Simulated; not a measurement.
# A ladder of settings on Zr2CO2 MXene, 4 layers (80 atoms), part 3 of 3

Aim: see how far forces, energy and gap of Zr2CO2 MXene, 4 layers (80 atoms) move when the settings change, and what each change costs. A setting counts as converged where the r.m.s. difference of forces stays under 1 % of the r.m.s. force.

Kohn-Sham DFT, PBE+D4, PAW (set soft_2), plane waves.

The cell: 16 C, 32 Zr and 32 O. The cell is under 6 Å thick along two periodic directions.

So far. Step 5 (Γ point alone): Forces differ from the reference by 175 meV/Å r.m.s., 42 % of their size, far over a tolerance of 1 %; the energy by +224 meV/atom and the gap by -0.28 eV. The setting is coarser than the default on purpose. Step 6 (Accuracy high): Forces differ from the reference by 0.004 meV/Å r.m.s., 0.001 % of their size, well within a tolerance of 1 %.

## (8) What the reference run shows

The comparisons rest on this run, so its electronic structure is set out here.

Length of the force by element:

```
element  coordination  atoms  mean length of the force (eV/Å)  spread  least   most
      C           all     16                            0.212   0.107  0.066  0.476
      O           all     32                            0.758   0.159  0.425   1.05
     Zr           all     32                            0.794   0.205  0.412   1.24
```

Löwdin charges by element (they lack the spilled electrons, 0.033 e an atom on average):

```
element  coordination  atoms  mean charge (e)  spread   least    most
      C           all     16           -0.923  0.0015  -0.926  -0.921
      O           all     32           -0.649  0.0044  -0.657  -0.642
     Zr           all     32             1.19  0.0067    1.18    1.21
```

By region:

```
 region  atoms  mean length of the force (eV/Å)
layer 1     20                            0.637
layer 2     20                            0.549
layer 3     20                            0.798
layer 4     20                            0.669
```

States in the cell by windows of 1 eV, zero at the Fermi level; the larger projections on atomic orbitals stand beside the total:

```
from (eV)  to (eV)  total  Zr d   O p  layer 4  layer 3  layer 1  layer 2
      -14      -10    0.0   0.0   0.0      0.0      0.0      0.0      0.0
      -10       -9   24.2   4.7   0.3      7.1      7.3      5.6      4.2
       -9       -8    7.8   2.0   0.0      0.9      0.7      2.4      3.8
       -8       -6    0.0   0.0   0.0      0.0      0.0      0.0      0.0
       -6       -5    8.3   2.5   3.9      2.5      2.1      1.9      1.9
       -5       -4   98.8  24.2  63.7     26.6     24.4     24.8     22.7
       -4       -3   84.3  14.1  61.3     18.6     21.1     21.0     22.9
       -3       -2   29.9   8.8   7.1      8.6      8.2      7.5      5.2
       -2       -1   48.1  11.8  12.2     11.7     12.2     11.5     12.1
       -1        0   17.9   3.2   5.2      3.4      3.3      4.7      6.3
        0        1    4.6   2.7   1.3      1.3      1.4      0.9      0.8
        1        2   28.6  22.6   4.2      7.0      6.8      7.2      7.1
        2        3   25.7  20.5   2.4      6.7      6.7      6.0      5.6
```

The curve was stored every 0.10 eV, coarse against its broadening of 0.08 eV, so these counts are rough.

With fixed occupations the program's Fermi level is the highest filled level.

Between -26 and -14 eV lie 64 more states.

The stored curve holds about 384 of the 640 electrons; the rest, give or take the few that broadening carries across the Fermi level, lie in deeper levels below its range.

The levels nearest the highest filled one (over half full), pooled over k-points and spins:

```
level less the highest filled one (eV)  occupation
                                -0.180           2
                                -0.161           2
                               -0.0975           2
                                -0.076           2
                               -0.0175           2
                                     0           2
                                 0.816           0
                                 0.852           0
                                 0.863           0
                                  0.89           0
                                 0.937           0
                                 0.940           0
```

Planar average of the electrostatic potential energy along the normal, with the Fermi level as zero, after a running mean with a triangular window 4 Å wide at its base:

```
height (Å)  potential energy (eV)
       0.0                   5.42
       1.1                   5.43
       2.3                   5.44
       3.5                   5.44
       4.7                   5.23
       5.8                   2.22
       6.9                  -5.28
       8.1                  -9.63
       9.3                  -8.89
      10.5                  -9.63
      11.6                  -5.61
      12.7                   0.68
      13.9                  -2.04
      15.2                  -9.05
      16.3                  -8.94
      17.4                  -9.16
      18.5                  -8.26
      19.7                  -1.58
      21.0                  -0.74
      22.1                  -7.56
      23.2                  -9.56
      24.4                  -9.14
      25.5                  -9.47
      26.8                  -2.98
      27.9                   0.91
      29.0                  -4.70
      30.2                  -9.61
      31.3                  -9.02
      32.6                  -9.72
      33.7                  -6.24
      34.8                   1.42
      36.0                   5.03
      37.1                   5.38
      38.4                   5.40
      39.5                   5.41
      40.6                   5.42
```

Electrostatic potential energy in the ca plane at fractional y = 0.000, with atoms of C and Zr and O within 0.2 Å of it. With pseudopotentials it is smooth inside the atoms' cores, unlike the true potential.

Values in eV, 10 rows by 16 columns, each cell a mean:
```
 11  11  11  11  11  11  10   7   3 -23   6   8  10   9  -9 -43
 11  11  11  11  11  11  10   2   2   6   0   4  10  11   5  -4
 11  11  11  11  11  11   9  -2  -2   6  -5   1  10  11   8   6
 11  11  11  11  11  11  10   4   3   3   2   5  10  10   2 -15
 11  11  11  11  11  11  10   8   1 -36   5   8  10   9 -14 -47
 11  11  11  11  11  11  10   7   3 -25   5   8  10   9 -10 -43
 11  11  11  12  12  11  10   2   1   6   0   4  10  11   5  -4
 11  11  11  12  12  11   9  -2  -3   5  -5   1  10  11   8   6
 11  11  11  12  12  11  10   4   3   2   2   5  10  10   2 -15
 11  11  11  11  11  11  10   8   1 -38   5   8  10   9 -13 -47
```
Columns run along c (16.0 Å, from fractional 0.00 to 0.39 of the cell; values clipped at the 3rd and 97th percentile), rows up along a (6.8 Å). Atoms in or near the plane, at fractional coordinates: C at (0.23, 0.00), C at (0.23, 0.50), Zr at (0.38, 0.50), Zr at (0.38, 0.00).

Valence density in the ca plane at fractional y = 0.000, with atoms of C and Zr and O within 0.2 Å of it. It is the smooth field of the valence electrons, not physical close to the nuclei.

Values in e/Å³, 10 rows by 16 columns, each cell a mean:
```
0.0 0.0 0.0 0.0 0.0 0.1 0.3 1.2 0.5 0.1 0.0 0.0 0.3 3.0 1.2 0.1
0.0 0.0 0.0 0.0 0.1 0.3 0.3 0.3 0.3 0.3 0.1 0.0 0.2 0.5 0.3 0.3
0.0 0.0 0.0 0.0 0.1 0.5 0.4 0.2 0.3 0.5 0.2 0.0 0.3 0.2 0.3 0.4
0.0 0.0 0.0 0.0 0.1 0.2 0.3 0.5 0.3 0.2 0.1 0.0 0.2 1.0 0.4 0.2
0.0 0.0 0.0 0.0 0.0 0.1 0.4 1.5 0.6 0.1 0.0 0.0 0.4 3.4 1.4 0.1
0.0 0.0 0.0 0.0 0.0 0.1 0.3 1.2 0.5 0.1 0.0 0.0 0.3 3.0 1.1 0.1
0.0 0.0 0.0 0.0 0.1 0.3 0.3 0.4 0.3 0.3 0.1 0.0 0.2 0.5 0.3 0.3
0.0 0.0 0.0 0.0 0.1 0.5 0.5 0.2 0.4 0.5 0.2 0.0 0.3 0.2 0.3 0.4
0.0 0.0 0.0 0.0 0.1 0.2 0.3 0.6 0.3 0.2 0.1 0.0 0.2 1.0 0.4 0.2
0.0 0.0 0.0 0.0 0.0 0.1 0.4 1.5 0.6 0.1 0.0 0.0 0.4 3.4 1.5 0.1
```
Columns run along c (16.0 Å, from fractional 0.05 to 0.44 of the cell), rows up along a (6.8 Å). Atoms in or near the plane, at fractional coordinates: C at (0.23, 0.00), C at (0.23, 0.50), Zr at (0.38, 0.50), Zr at (0.38, 0.00).

Mean Löwdin charges: C -0.92, O -0.65, Zr +1.19 e (they miss 0.41 % of the electrons, so they add up to more than the cell's charge). The potential stands 5.40 eV above the highest filled level over the upper face and 5.44 eV under the lower one, a reading of the ionisation potential at this level on the run's k-points, but a rough one: there is no dipole correction, and the values are taken inside the vacuum, not at the faces.

## (9) Structure statistics

Bonds and neighbours are counted at the geometry of the runs.

Normalised to the volume that the atoms fill. Pair distribution functions g(r), in bins of 0.2 Å:

```
r (Å)  total   O-O  O-Zr   O-C  Zr-Zr   Zr-C    C-C
 2.10   2.88  0.00  9.00  0.00   0.00   0.00   0.00
 2.30   2.19  0.00  0.09  0.00   0.00  13.50   0.00
 2.50   0.24  0.00  0.00  0.00   0.00   1.50   0.00
 2.70   0.02  0.11  0.00  0.00   0.00   0.00   0.00
 2.90   0.33  0.78  0.00  1.30   0.00   0.00   0.00
 3.10   1.28  0.00  0.00  8.00   0.00   0.00   0.00
 3.30   3.55  7.95  0.00  0.00  11.00   0.00  13.10
 3.50   0.18  0.45  0.00  0.00   0.23   0.00   1.81
 3.70   0.34  0.00  1.05  0.00   0.00   0.00   0.00
 3.90   0.31  0.00  0.98  0.00   0.00   0.00   0.00
 4.10   1.52  0.00  2.29  0.00   0.00   4.97   0.00
 4.30   0.52  0.88  1.19  0.00   0.00   0.00   0.00
 4.50   0.90  1.31  0.00  4.14   0.17   0.00   0.00
 4.70   0.37  0.47  0.00  0.00   1.87   0.00   0.00
 4.90   1.03  1.03  2.71  0.00   0.00   0.00   0.00
 5.10   0.51  0.67  0.70  0.28   0.82   0.00   0.00
 5.30   2.08  0.00  3.52  0.00   0.00   5.95   0.00
 5.50   0.44  0.00  0.66  1.41   0.00   0.00   0.00
 5.70   0.95  0.00  0.00  5.33   0.66   0.00   0.00
 5.90   1.49  3.13  0.00  0.00   4.97   0.00   4.96
 6.10   0.52  1.15  0.00  1.16   0.57   0.38   0.00
 6.30   0.56  0.00  1.48  0.00   0.00   0.54   0.00
 6.50   0.41  1.00  0.26  1.02   0.00   0.00   0.00
 6.70   0.82  1.85  0.24  0.00   1.85   0.00   3.69
 6.90   1.27  1.77  1.77  0.00   0.82   1.76   0.00
 7.10   1.14  0.00  1.69  0.00   0.05   3.73   0.00
 7.30   0.94  0.79  0.79  3.49   0.00   0.00   0.00
 7.50   0.76  0.74  0.19  1.22   2.20   0.00   0.74
```

Bonds by pair of elements; cutoffs follow the first minimum of g(r), held within bounds set by covalent radii, and pairs that aren't listed don't count as bonded:

```
pair A-B  cutoff (Å)  bonds  mean length (Å)  spread (Å)  shortest (Å)  B about A  A about B
    O-Zr        2.82     96             2.16       0.015          2.12          3          3
    Zr-C        2.81     96             2.38       0.015          2.35          3          6
```

How many atoms have how many bonded neighbours:

```
element  mean   3   6
      C     6   0  16
      O     3  32   0
     Zr     6   0  32
```

Counting bonds as in the table, all C atoms have 6, all O atoms have 3 and all Zr atoms have 6 bonded neighbours.

The surroundings of Zr53, picked at random, nearest first, numbered as they follow in the input and with coordinates relative to it.

```
atom      x      y      z  distance (Å)  bonds  Löwdin charge (e)     Fx     Fy  Fz (eV/Å)
Zr53   0.00   0.00   0.00          0.00      6               1.19  -0.01   0.22      -0.92
 O60   0.02  -1.95  -0.94          2.17      3              -0.64  -0.14   0.07       0.69
 O55  -1.69   0.99  -0.94          2.17      3              -0.65  -0.01  -0.02       0.81
 O45   1.70   0.98  -0.94          2.18      3              -0.65   0.04   0.07       0.80
 C51  -1.67  -0.96   1.36          2.36      6              -0.92  -0.12  -0.05      -0.14
 C41   1.68  -0.95   1.36          2.36      6              -0.92   0.19  -0.04      -0.05
 C46   0.00   1.96   1.36          2.39      6              -0.92   0.13   0.03      -0.02
Zr42   1.68   1.00   2.71          3.34      6               1.18  -0.21  -0.22       1.06
Zr52  -1.70   0.99   2.71          3.35      6               1.18   0.31  -0.15       1.11
Zr48  -1.67  -2.91  -0.02          3.36      6               1.20  -0.44  -0.03      -0.92
```

The column of bonds counts only the pairs O-Zr within 2.82 Å, Zr-C within 2.81 Å; other neighbours, such as metal atoms beside each other in a compound, aren't counted, and periodic images can show an atom twice.

## (10) What came out

```json
{
 "free energy per atom": "-1952.0558 eV/atom",
 "r.m.s. force component": "0.4165 eV/Å",
 "gap (highest filled to lowest empty level)": "0.8158 eV",
 "potential in mid-vacuum, over the Fermi level": "5.417 eV",
 "wall time of the 5 DFT runs": "21 min"
}
```

**Reading.** Tightening the reference moves its forces by 0.13 % with a cutoff of 600 eV, 0.49 % with cutting off the images along the normal and 0.001 % with the preset high at the same cutoff, within the tolerance. No finished run tests a denser k-mesh on its own, so convergence there is open. Of the other numerical variants, Γ point alone (42 %) lies over 1 %.

The highest filled and lowest empty levels differ by 0.816 eV on the run's k-points; the mesh holds the band edges only if they fold onto it, so the gap at this level can be narrower or closed, while semilocal functionals tend to narrow gaps against experiment. The potential stands 5.40 eV above the highest filled level over the upper face and 5.44 eV under the lower one, a reading of the ionisation potential at this level on the run's k-points, but a rough one: there is no dipole correction, and the values are taken inside the vacuum, not at the faces. Counting bonds as in the table, all C atoms have 6, all O atoms have 3 and all Zr atoms have 6 bonded neighbours.

Caveats: The geometry was built by rule and isn't relaxed at this level: its force components are 0.42 eV/Å r.m.s.

Wall times in the study that this comes from, which may hold more runs than are used here (PBE+D4, Zr2CO2, 80 atoms), all on 4 threads of Arm Neoverse V1, shared host:

| run | k-mesh | cutoff | runs | wall time |
| --- | --- | --- | --- | --- |
| SCF and DOS | 2×2×1 | 420 eV | 3 | 3.1 to 7.8 min each |
| SCF and DOS | 2×2×1 | 600 eV | 1 | 5.6 min |
| SCF and DOS (altered settings) | 1×1×1 | 420 eV | 1 | 42 s |

[Logs are printed without paths, hosts, clocks, repeated set-up lines and the standing remarks that a program may print on its own settings, such as how far it seeks lower states.]

[Hosts, paths, dates, database ids (printed as entryN), source tags and the programs' standing remarks are cut or masked in the printed files.]
